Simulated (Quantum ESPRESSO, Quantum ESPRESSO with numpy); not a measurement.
Entries from a set of simulations; values are calculated unless marked as measured.

```xyz
3
Lattice="3.348 0.000 0.000 -1.674 2.899 0.000 0.000 0.000 4.192" Properties=species:S:1:pos:R:3 pbc="T T T" subject="GeF2 (invented, CdI2 type): band edges, effective masses and transport" method="DFT LDA, scalar-relativistic, plane waves, PseudoDojo norm-conserving pseudopotentials" program="Quantum ESPRESSO 7.5 and Quantum ESPRESSO with numpy post-processing" settings_of_one_run="cutoff 84 Ry, 9×9×6 k-mesh, fixed occupations, SCF threshold 1.00e-11 Ry" cost="6 runs, 6.1 min in all on 4 MPI ranks of Arm Neoverse V1, shared host (the runs of this entry)" notes="The structure was built from a prototype and need not be the compound’s stable phase. Semilocal functionals usually give gaps that are too small, and light masses that are too light along with them. Spin–orbit coupling is left out, which can shift and split bands of the heavier elements. The structure was built on a prototype and is not known to exist; its stability against other structures was not tested. A zone-centre mode is imaginary: this structure is unstable and would distort." gap="1.837 eV, indirect" valence_band_maximum="H" conduction_band_minimum="A" electron_masses_m="0.612, 0.646, 0.646" hole_masses_m="1.11, 1.11, 5.13" hole_valleys="2" seebeck_coefficient_at_300_k_n_type_1e19_cm_minus3_x_y_z="-243, -243, -243 µV/K" seebeck_coefficient_at_300_k_p_type_1e19_cm_minus3_x_y_z="450, 450, 427 µV/K"
Ge    0.000    0.000    0.000
F     0.000    1.933    1.065
F     1.674    0.966    3.127
```

[Launcher and loader lines and one remark on files are left out of these logs.]

[Logs are printed without paths, hosts, clocks, repeated set-up lines and the standing remarks that a program may print on its own settings, such as how far it seeks lower states.]

[Hosts, paths, dates, database ids (printed as entryN), source tags and the programs' standing remarks are cut or masked in the printed files.]
